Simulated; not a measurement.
### Phonon-limited resistivity of SrZnB in the AlB2 type

It takes space group P-6m2 (No. 187, hexagonal). The conventional cell has a = 3.780 Å, b = 3.780 Å, c = 4.544 Å, α = 90.00°, β = 90.00°, γ = 120.00°. Nearest to Sr lie 6 Zn at 3.15 Å and 6 B at 3.15 Å. Nearest to B lie 3 Zn at 2.18 Å and 6 Sr at 3.15 Å. Nearest to Zn lie 3 B at 2.18 Å and 6 Sr at 3.15 Å. Farther neighbours are not listed.

```xyz
3
Lattice="3.7799 0.0000 0.0000 -1.8899 3.2735 0.0000 0.0000 0.0000 4.5439" Properties=species:S:1:pos:R:3 pbc="T T T"
Sr    0.0000    0.0000    0.0000
B     0.0000    2.1823    2.2720
Zn    1.8899    1.0912    2.2720
```

```yaml
method: DFT PBEsol, scalar-relativistic, plane waves, PAW; PAW set soft_1
program: unnamed code
settings_of_one_run: cutoff 420 eV, 9×9×6 k-mesh, Methfessel-Paxton occupations, smearing width 0.2 eV, 12×12×12 scattering mesh, 3×3×2 q-mesh, PAW set soft 1
cost: 9 runs, 18 min in all on 4 threads of Arm Neoverse V2, shared host (the runs of this entry)
notes: The structure was built from a prototype and need not be the compound’s stable phase. The program’s warnings: eigensolver not converged. The resistivity is not converged: the component that moves most changes by 36 % between the two finest meshes at 300 K. The structure is a hand-built model. At 800 K the mean free path from ρℓ/ρ falls to about 0.89 nm in the direction where it is shortest, a few atomic spacings, where real metals begin to saturate below the Boltzmann values. In the run quoted no mode is imaginary at the wavevectors of the 3×3×2 mesh; wavevectors off that mesh are interpolated. Only scattering by harmonic phonons counts; impurities, grain boundaries and thermal expansion are left out. The structure was built by hand as an ordered model, and its stability against other phases was not tested.
run: PBEsol, q 3×3×2, k 9×9×6, scattering 12×12×12
coupling_constant_lambda: 0.499
log_mean_phonon_energy_omega_log: 20.8 meV
states_at_the_fermi_level: 0.870 states/eV/spin/cell
resistivity_at_300_k: 18.6, 18.6, 263 μΩ cm (xx, yy, zz)
drude_plasma_energy: 5.93, 5.93, 1.42 eV (xx, yy, zz)
resistivity_times_mean_free_path: 9.32, 9.32, 68.1 × 10⁻¹⁶ Ω m² (xx, yy, zz)
hall_coefficient_at_300_k: 52, 52, 17 (field along x, y, z) × 10⁻¹¹ m³/C
change_between_its_two_finest_scattering_meshes: λ 4 %, resistivity at 300 K 36 %
time_of_that_run: 6.4 min
```

On the last rung that gave a resistivity at the base settings (q 3×3×2, k 9×9×6, scattering 12×12×12), SrZnB in the AlB2 type has λ = 0.50 and a phonon-limited resistivity of 100 μΩ cm at 300 K.

[Logs are printed without paths, hosts, clocks, repeated set-up lines and the standing remarks that a program may print on its own settings, such as how far it seeks lower states.]

[Hosts, paths, dates, database ids (printed as entryN), source tags and the programs' standing remarks are cut or masked in the printed files.]
